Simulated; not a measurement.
# What MgAs2 (built on the sites of a database entry of SrN2) distorts into

Aim: this structure of MgAs2 (built on the sites of a database entry of SrN2) is to be tested for unstable modes, and one is followed downhill.

Method: DFT PBE+D3(BJ), scalar-relativistic, plane waves, PAW.

This is a report of a sequence of runs, with most program output left out.

The structure was built from a prototype and need not be the compound's stable phase.

**1. Starting point**

The structure is tetragonal, space group I4/mmm (No. 139). Conventional cell: a = 3.625 Å, b = 3.625 Å, c = 8.603 Å, α = 90.00°, β = 90.00°, γ = 90.00°. Nearest to Mg lie 10 As at 2.85 to 3.04 Å. Nearest to As lie 1 As at 2.51 Å and 5 Mg at 2.85 to 3.04 Å. Farther neighbours are not listed.

**2. The dispersion**

The cell comes from relaxations at this level that are not shown. Stability and thermal properties need the whole zone. Linear response on a 4×4×4 q mesh gives force constants as far as a supercell of that size would.

File input.yaml:

```yaml
crystal:
  lattice:
    - [-1.8124776068, 1.8124776068, 4.3016932917]
    - [1.8124776068, -1.8124776068, 4.3016932917]
    - [1.8124776068, 1.8124776068, -4.3016932917]
  atoms:
    - { symbol: Mg, position: [0.0, 0.0, 0.0] }
    - { symbol: As, position: [0.3539007466, 0.3539007466, 0.0] }
    - { symbol: As, position: [0.6460992534, 0.6460992534, 0.0] }
kpoints:
  mp_grid: { grid: [16, 16, 16] }
hamiltonian:
  xc: pbe
  dispersion: d3bj
scf:
  occupations: { method: methfessel_paxton, width: 0.2 }
output:
  eigenvalues: true
phonons:
  method: dfpt
  qmesh: [4, 4, 4]
  temperatures: { t_max: 1000, t_step: 50 }
  qpath:
    path:
      - [[0.0, 0.0, 0.0], [0.0, 0.0, 0.5], [0.25, 0.25, 0.25], [0.0, 0.5, 0.0], [0.0, 0.0, 0.0], [0.5, 0.5, -0.5], [0.29438195, 0.70561805, -0.29438195]]
      - [[-0.29438195, 0.29438195, 0.29438195], [0.0, 0.0, 0.0]]
      - [[0.0, 0.0, 0.5], [-0.08876391, 0.08876391, 0.5]]
      - [[0.5, 0.5, -0.08876391], [0.5, 0.5, -0.5]]
    npoints: 10
```

Command:

```
> dft run input.yaml --threads 8 --pin off --max-ram 14336MiB --backend cpu --events-out ev --progress --plain --runs-dir out
```

Wall time 33 min (8 threads of AMD EPYC 9R14 (Zen 4), shared host); peak memory 10 GiB; 4.1 h of CPU time.

This step gave:

```yaml
volume_per_atom: 18.84 Å³
gap_on_the_k_mesh: 0 eV
sum_rule_residual_before_enforcement: 1.98e-5 eV/Å²
lowest_frequency_on_the_path: -66.31 cm⁻¹
point_group: 4/mmm
highest_frequency_on_the_path_or_at_a_solved_wavevector: 252.2 cm⁻¹
highest_optical_mode_at_the_zone_centre_no_lo_to_term: 221.8 cm⁻¹
lowest_optical_zone_centre_mode: 90.24 cm⁻¹
lowest_mode_on_the_q_mesh_acoustic_modes_at_gamma_apart: -66.31 cm⁻¹
```

Frequencies (cm⁻¹) solved at each irreducible wavevector; negative means imaginary. Frequencies by wavevector, by row:

| q in reciprocal lattice units | star | mode 1 | mode 2 | mode 3 | mode 4 | mode 5 | mode 6 | mode 7 | mode 8 | mode 9 |
| --- | --- | --- | --- | --- | --- | --- | --- | --- | --- | --- |
| 0 0 0 | 1 | 0 | 0 | 0 | 90.2 | 90.2 | 150.3 | 175.3 | 221.8 | 221.8 |
| 0 0 0.25 | 4 | -20.7 | 39.7 | 43 | 66.2 | 98.3 | 156.3 | 184.9 | 229.9 | 231.6 |
| 0 0 -0.5 | 2 | -66.3 | 39.9 | 48.3 | 89.1 | 92.9 | 172.8 | 179.9 | 235.4 | 240.7 |
| 0 0.25 0 | 8 | 28.8 | 52.9 | 54.9 | 77.5 | 83.5 | 148 | 184.8 | 207.8 | 229.8 |
| 0 0.25 0.25 | 16 | -9.9 | 51.3 | 60.9 | 72.7 | 86.3 | 157.9 | 183.8 | 220.1 | 242.1 |
| 0 -0.5 0 | 4 | 48.6 | 52.5 | 72.8 | 74 | 107.6 | 122.9 | 192.2 | 197.4 | 243 |
| 0 -0.5 0.25 | 8 | -41.2 | 47.4 | 59.6 | 81.5 | 93.1 | 136.3 | 182.1 | 226.9 | 231.2 |
| 0.25 0.25 0.25 | 2 | 33.2 | 33.2 | 37.5 | 89.2 | 89.2 | 139 | 189.8 | 237.9 | 237.9 |
| 0.25 0.25 -0.25 | 2 | -15.7 | 16.7 | 16.7 | 79.5 | 79.5 | 140.8 | 194.6 | 220.8 | 220.8 |
| 0.25 -0.5 -0.5 | 8 | -16.3 | 40.6 | 46.9 | 76 | 77.8 | 144.7 | 185 | 210.9 | 245.3 |
| 0.25 -0.25 0.25 | 4 | -17.4 | 36.9 | 67.5 | 74 | 105.1 | 134.1 | 192.8 | 197.2 | 245.3 |
| 0.25 -0.25 -0.5 | 4 | -29 | 57.6 | 62.2 | 86 | 86.7 | 148.4 | 184.4 | 230.1 | 231.2 |
| -0.5 -0.5 -0.5 | 1 | 21.5 | 21.5 | 63.5 | 82.2 | 82.2 | 172.4 | 189.1 | 218.6 | 218.6 |

Interpolated from a 4×4×4 q mesh. The phonon branches at the labelled points (cm⁻¹):

| point | branch 1 | branch 2 | branch 3 | branch 4 | branch 5 | branch 6 | branch 7 | branch 8 | branch 9 |
| --- | --- | --- | --- | --- | --- | --- | --- | --- | --- |
| Γ | 0 | 0 | 0 | 90 | 90 | 150 | 175 | 222 | 222 |
| halfway | -21 | 40 | 43 | 66 | 98 | 156 | 185 | 230 | 232 |
| X | -66 | 40 | 48 | 89 | 93 | 173 | 180 | 235 | 241 |
| halfway | -42 | 36 | 42 | 89 | 91 | 155 | 187 | 236 | 240 |
| P | 33 | 33 | 38 | 89 | 89 | 139 | 190 | 238 | 238 |
| halfway | 30 | 46 | 54 | 79 | 89 | 150 | 183 | 220 | 241 |
| N | 49 | 53 | 73 | 74 | 108 | 123 | 192 | 197 | 243 |
| halfway | 29 | 53 | 55 | 78 | 84 | 148 | 185 | 208 | 230 |
| Γ | 0 | 0 | 0 | 90 | 90 | 150 | 175 | 222 | 222 |
| halfway | -16 | 17 | 17 | 79 | 79 | 141 | 195 | 221 | 221 |
| M | 22 | 22 | 64 | 82 | 82 | 172 | 189 | 219 | 219 |
| halfway | 33 | 35 | 56 | 60 | 78 | 155 | 185 | 213 | 244 |
| S | -25 | 35 | 64 | 69 | 93 | 133 | 194 | 202 | 251 |
| jump to S0 | -25 | 35 | 64 | 69 | 93 | 133 | 194 | 202 | 251 |
| halfway | 6 | 54 | 65 | 75 | 95 | 157 | 186 | 203 | 228 |
| Γ | 0 | 0 | 0 | 90 | 90 | 150 | 175 | 222 | 222 |
| jump to X | -66 | 40 | 48 | 89 | 93 | 173 | 180 | 235 | 241 |
| halfway | -64 | 47 | 50 | 88 | 93 | 173 | 179 | 235 | 239 |
| R | -58 | 55 | 61 | 85 | 92 | 174 | 176 | 234 | 235 |
| jump to G′ | -58 | 55 | 61 | 85 | 92 | 174 | 176 | 234 | 235 |
| halfway | -15 | 53 | 57 | 76 | 84 | 148 | 185 | 229 | 233 |
| M | 22 | 22 | 64 | 82 | 82 | 172 | 189 | 219 | 219 |

Symmetry leaves 13 wavevectors to solve. The lowest mode among them, the acoustic zeros apart, lies at q = (0, 0, -0.5) and is imaginary, 66.3i cm⁻¹, so the energy falls along it.

**3. The mode frozen in, largest atomic shift 0 Å**

The mode followed lies at q = (0, 0, -0.5) with frequency 66.3i cm⁻¹, the softest among the wavevectors solved. At small amplitude the distorted cell has space group no. 63 by a symmetry search on the positions. The undistorted cell that holds it gives the zero of energy on the same k mesh.

System of this step: MgAs2 (built on the sites of a database entry of SrN2). It takes space group I4/mmm (No. 139, tetragonal). Conventional cell: a = 3.625 Å, b = 3.625 Å, c = 8.603 Å, α = 90.00°, β = 90.00°, γ = 90.00°. Nearest to Mg lie 10 As at 2.85 to 3.04 Å. As has 1 As at 2.51 Å and 5 Mg at 2.85 to 3.04 Å nearest. Farther neighbours are not listed.

File input.yaml:

```yaml
crystal:
  lattice:
    - [-1.8124776068, 1.8124776068, 4.3016932917]
    - [1.8124776068, -1.8124776068, 4.3016932917]
    - [3.6249552135, 3.6249552135, 0.0]
  atoms:
    - { symbol: Mg, position: [0.5, 0.5, 0.5] }
    - { symbol: Mg, position: [0.0, 0.0, 0.0] }
    - { symbol: As, position: [0.3539007466, 0.3539007466, 0.0] }
    - { symbol: As, position: [0.8539007466, 0.8539007466, 0.5] }
    - { symbol: As, position: [0.6460992534, 0.6460992534, 0.0] }
    - { symbol: As, position: [0.1460992534, 0.1460992534, 0.5] }
kpoints:
  mp_grid: { grid: [8, 8, 8] }
hamiltonian:
  xc: pbe
  dispersion: d3bj
scf:
  occupations: { method: methfessel_paxton, width: 0.2 }
output:
  forces: true
  stress: true
  eigenvalues: true
```

Wall time 2.2 s (8 threads); peak memory 0.86 GiB; 15 s of CPU time.

Numbers from this step:

* pressure: -0.09091 GPa
* energy from the undistorted cell: 0 meV/atom

The run ends at a pressure of -0.09 GPa, with forces up to 0.056 eV/Å.

**4. The mode frozen in, largest atomic shift 0.6 Å**

The atoms are moved along the unstable eigenvector, the largest shift by 0.6 Å, with the cell fixed.

input.yaml, the sections that differ from step 3:

```yaml
crystal:
  lattice:
    - [-1.8124776068, 1.8124776068, 4.3016932917]
    - [1.8124776068, -1.8124776068, 4.3016932917]
    - [3.6249552135, 3.6249552135, 0.0]
  atoms:
    - { symbol: Mg, position: [0.5589522529, 0.5589522529, 0.5] }
    - { symbol: Mg, position: [-0.0589522529, -0.0589522529, 0.0] }
    - { symbol: As, position: [0.2841607675, 0.2841607675, 0.0] }
    - { symbol: As, position: [0.9236407256, 0.9236407256, 0.5] }
    - { symbol: As, position: [0.5763592744, 0.5763592744, 0.0] }
    - { symbol: As, position: [0.2158392325, 0.2158392325, 0.5] }
# kpoints, hamiltonian, scf, output: as in step 3
```

Elapsed: 2.5 s, on 8 threads; peak memory 0.86 GiB.

Numbers from this step:

```
pressure                         : 3.704 GPa
energy from the undistorted cell : -37.70 meV/atom
```

The energy, extrapolated to zero smearing, is -37.70 meV/atom against the undistorted cell.

The run ends at a pressure of 3.70 GPa, with forces up to 0.20 eV/Å.

**5. Energy along the mode, all amplitudes (two of the runs are shown above)**

An imaginary frequency means negative curvature, so the energy should fall and then rise again as anharmonic terms take over.

Numbers from this step:

```yaml
depth_at_the_lowest_point_sampled: 37.70 meV/atom
largest_atomic_shift_at_that_point: 0.6 Å
```

Table of energy from the parent by largest atomic shift:

| largest atomic shift (Å) | energy from the parent (meV/atom) |
| --- | --- |
| 0.000 | 0 |
| 0.040 | -0.771 |
| 0.080 | -2.74 |
| 0.140 | -6.62 |
| 0.220 | -12.8 |
| 0.320 | -20.8 |
| 0.450 | -30.0 |
| 0.600 | -37.7 |

Displacement at unit largest shift by atom:

| atom | x (Å) | y (Å) | z (Å) | size |
| --- | --- | --- | --- | --- |
| Mg1 | 0.00 | 0.00 | 0.84 | 0.84 |
| Mg2 | 0.00 | 0.00 | -0.84 | 0.84 |
| As3 | 0.00 | 0.00 | -1.00 | 1.00 |
| As4 | 0.00 | 0.00 | 1.00 | 1.00 |
| As5 | 0.00 | 0.00 | -1.00 | 1.00 |
| As6 | 0.00 | 0.00 | 1.00 | 1.00 |

The lowest of the steps tried is the last one, at 0.6 Å, 37.7 meV/atom below the parent; the bottom of the well need not coincide with a step.

**6. Relaxation from the frozen mode**

Starting from the lowest point found, all atoms and the cell are let go, so that strain and other modes of the same symmetry can join in.

input.yaml, as its differences from that of step 4:

```diff
@@ -23 +23,6 @@
   eigenvalues: true
+relax:
+  adjacent_minimum: "off"
+  f_tol: 0.002
+  max_steps: 120
+  cell: { stress_tol: 0.03 }
```

It took 22 s on 8 threads; peak memory 0.93 GiB; 2.7 min of CPU time.

Relaxation path:

| step | energy less that of the first step (eV) | largest force component (eV/Å) | pressure (GPa) | volume (Å³) |
| --- | --- | --- | --- | --- |
| 1 | 0.0000 | 0.2019 | 3.70 | 113.05 |
| 2 | -0.1789 | 0.1590 | -0.27 | 117.64 |
| 3 | -0.2242 | 0.0730 | -0.48 | 117.89 |
| 4 | -0.2277 | 0.0237 | -0.08 | 116.88 |
| 5 | -0.2271 | 0.0214 | -0.21 | 117.37 |
| 6 | -0.2293 | 0.0083 | 0.08 | 116.79 |
| 7 | -0.2294 | 0.0032 | -0.03 | 117.00 |
| 8 | -0.2294 | 0.0003 | 0.00 | 116.94 |
| 9* | -0.2301 | 0.0002 | 0.01 | 116.94 |

Relaxation steps marked * repeat the geometry before them on a plane-wave basis chosen anew for their cell, so energy and pressure can jump there. Relaxation step 5 was tried and not accepted.

The run keeps the 8 symmetry operations that it works with, so distortions that break them were not tested.

| conventional cell, symmetrised | before | after | change |
| --- | --- | --- | --- |
| a (Å) | 5.126 | 5.193 | +1.3 % |
| b (Å) | 8.603 | 8.369 | -2.7 % |
| c (Å) | 5.126 | 5.381 | +5.0 % |
| volume (Å³/atom) | 18.84 | 19.49 | +3.4 % |

The atoms that moved most (Å, as changes of fractional coordinates times the final cell):

| atom | dx | dy | dz | length |
| --- | --- | --- | --- | --- |
| Mg2 | 0.000 | 0.000 | -0.296 | 0.296 |
| Mg1 | 0.000 | 0.000 | 0.296 | 0.296 |
| As6 | 0.000 | 0.000 | 0.224 | 0.224 |
| As3 | 0.000 | 0.000 | -0.224 | 0.224 |
| As4 | 0.000 | 0.000 | 0.163 | 0.163 |
| As5 | 0.000 | 0.000 | -0.163 | 0.163 |

Final coordinates:

```xyz
6
Lattice="-1.8361 1.8361 4.1846 1.8361 -1.8361 4.1846 3.8050 3.8050 0.0000" Properties=species:S:1:pos:R:3 pbc="T T T"
Mg    1.9025    1.9025    4.9738
Mg    0.0000    0.0000   -0.7892
As    0.0000    0.0000    2.1540
As    1.9025    1.9025    7.8936
As    0.0000    0.0000    4.6602
As    1.9025    1.9025    2.0306
```

Numbers from this step:

| Item | Value |
| --- | --- |
| pressure | 0.007021 GPa |
| volume per atom | 19.49 Å³ |

The distorted start has space group Cmcm; the relaxation ends in Cmcm.

**7. The new phase in its own primitive cell**

The relaxed structure is symmetrised, reduced to its primitive cell and relaxed tightly, as its phonons need.

input.yaml, the sections that differ from step 6:

```yaml
crystal:
  lattice:
    - [2.5966072093, -4.1846007878, 0.0]
    - [2.5966072093, 4.1846007878, 0.0]
    - [0.0, 0.0, 5.3810750342]
  atoms:
    - { symbol: Mg, position: [0.155696874, 0.844303126, 0.25] }
    - { symbol: Mg, position: [0.844303126, 0.155696874, 0.75] }
    - { symbol: As, position: [0.4926330169, 0.5073669831, 0.75] }
    - { symbol: As, position: [0.8068249207, 0.1931750793, 0.25] }
    - { symbol: As, position: [0.1931750793, 0.8068249207, 0.75] }
    - { symbol: As, position: [0.5073669831, 0.4926330169, 0.25] }
relax:
  adjacent_minimum: "off"
  f_tol: 0.001
  max_steps: 60
  cell: { stress_tol: 0.01 }
# kpoints, hamiltonian, scf, output: as in step 6
```

It took 7.1 s on 8 threads; peak memory 0.92 GiB; 51 s of CPU time.

Little changed from the start: no atom moved by 0.005 Å and no cell edge by 0.1 %.

This step gave:

| Property | Result |
| --- | --- |
| pressure | -0.003076 GPa |

The largest force component left is 0.18 meV/Å and the pressure is -0.003 GPa, within the tolerances set. The cell now holds 19.49 Å³/atom.

**8. Modes of the new phase, k-mesh 8×8×8**

A relaxed structure may still be a saddle point, so its zone-centre modes are computed. No field response is asked, since the mesh shows no gap.

File input.yaml:

```yaml
crystal:
  lattice:
    - [2.5967205872, -4.1845851197, 0.0]
    - [2.5967205872, 4.1845851197, 0.0]
    - [0.0, 0.0, 5.3816649072]
  atoms:
    - { symbol: Mg, position: [0.1556979933, 0.8443020067, 0.25] }
    - { symbol: Mg, position: [0.8443020067, 0.1556979933, 0.75] }
    - { symbol: As, position: [0.4926300538, 0.5073699462, 0.75] }
    - { symbol: As, position: [0.8068271257, 0.1931728743, 0.25] }
    - { symbol: As, position: [0.1931728743, 0.8068271257, 0.75] }
    - { symbol: As, position: [0.5073699462, 0.4926300538, 0.25] }
kpoints:
  mp_grid: { grid: [8, 8, 8] }
hamiltonian:
  xc: pbe
  dispersion: d3bj
scf:
  occupations: { method: methfessel_paxton, width: 0.2 }
output:
  eigenvalues: true
phonons:
  method: dfpt
```

Elapsed: 49 s, on 8 threads; peak memory 2.1 GiB.

Numbers from this step:

```
sum-rule residual before enforcement                    : 2.81e-4 eV/Å²
point group                                             : mmm
highest optical mode at the zone centre (no LO-TO term) : 276.5 cm⁻¹
lowest optical zone-centre mode                         : -198.5 cm⁻¹
```

Patterns of degenerate modes are one choice out of their space. The modes at Γ (shares of kinetic energy by element, %) (negative means imaginary):

| mode | frequency (cm⁻¹) | symmetry | Mg % | As % |
| --- | --- | --- | --- | --- |
| 1 | -198.5 | B3g | 0 | 100 |
| 2 | -93.4 | B3u | 0 | 100 |
| 3 | -79.5 | B1g | 0 | 100 |
| 4 | 0.0 | acoustic | 14 | 86 |
| 5 | 0.0 | acoustic | 14 | 86 |
| 6 | 0.0 | acoustic | 14 | 86 |
| 7 | 56.1 | B1g | 18 | 82 |
| 8 | 62.5 | B1u | 13 | 87 |
| 9 | 64.7 | Ag | 14 | 86 |
| 10 | 67.5 | B3g | 29 | 71 |
| 11 | 168.3 | B2u | 18 | 82 |
| 12 | 171.8 | Ag | 7 | 93 |
| 13 | 172.8 | B2u | 68 | 32 |
| 14 | 178.6 | Ag | 78 | 22 |
| 15 | 213.6 | B3u | 86 | 14 |
| 16 | 218.1 | B1g | 82 | 18 |
| 17 | 256.8 | B1u | 73 | 27 |
| 18 | 276.5 | B3g | 70 | 30 |

Displacements in mode 1 (-198.5 cm⁻¹), the largest set to 1:
```
Mg1  0.00  0.00 -0.04
Mg2  0.00  0.00  0.04
As3  0.00  0.00 -1.00
As4  0.00  0.00 -0.06
As5  0.00  0.00  0.06
As6  0.00  0.00  1.00
```

Displacements in mode 12 (171.8 cm⁻¹), the largest set to 1:
```
Mg1  0.00 -0.64  0.00
Mg2  0.00  0.64  0.00
As3  0.00 -1.00  0.00
As4  0.00 -0.83  0.00
As5  0.00  0.83  0.00
As6  0.00  1.00  0.00
```

Before it was imposed, the acoustic sum rule was missed by 2.8e-4 eV/Å². Small misses are needed for a sound result but don't prove that mesh and cutoff are converged. The lowest optical mode is imaginary, 198.5i cm⁻¹, so the energy falls along it.

**9. Results**

```
unstable mode of the parent                                                      : q = (0, 0, -0.5), 66i cm⁻¹
depth at the lowest point sampled                                                : 37.7 meV/atom
largest atomic shift at that point                                               : 0.6 Å
space group reached (within 0.01 Å)                                              : Cmcm
energy gained over the parent (first relaxation, on the mesh of the frozen mode) : 75.8 meV/atom
volume per atom, phase reached                                                   : 19.5 Å³
lowest optical zone-centre mode, phase reached                                   : -198 cm⁻¹
highest optical mode at the zone centre (no LO-TO term), phase reached           : 276 cm⁻¹
```

Along this mode the structure falls into Cmcm, 75.8 meV/atom below the parent. At the parent's cell the well is 37.70 meV/atom deep on the steps tried, with its lowest point at a shift of 0.6 Å. That is the last step tried, so the steps alone don't bracket the bottom of the well. Relaxing atoms and cell changes the gain by +38.09 meV/atom against the lowest step (energies at zero smearing). The new phase still has an imaginary mode at the zone centre of its cell, so it is a saddle point on the way to a lower structure. Of the 2 patterns followed to their end from this parent, this one ends 13.4 meV/atom above the lowest, P2_1/m. Each path keeps the symmetry of its pattern, so a lower phase may lie along a pattern not tried. With no gap, or one that is small against the smearing, the frequencies hang on the k mesh and the smearing, most of all near Kohn anomalies. In the phonons the program treats the change of the C6 weights of the dispersion term with coordination only in part. The starting cell was built on a prototype and not taken from a measurement, so the phase need not exist.

[Logs are printed without paths, hosts, clocks, repeated set-up lines and the standing remarks that a program may print on its own settings, such as how far it seeks lower states.]

[Hosts, paths, dates, database ids (printed as entryN), source tags and the programs' standing remarks are cut or masked in the printed files.]
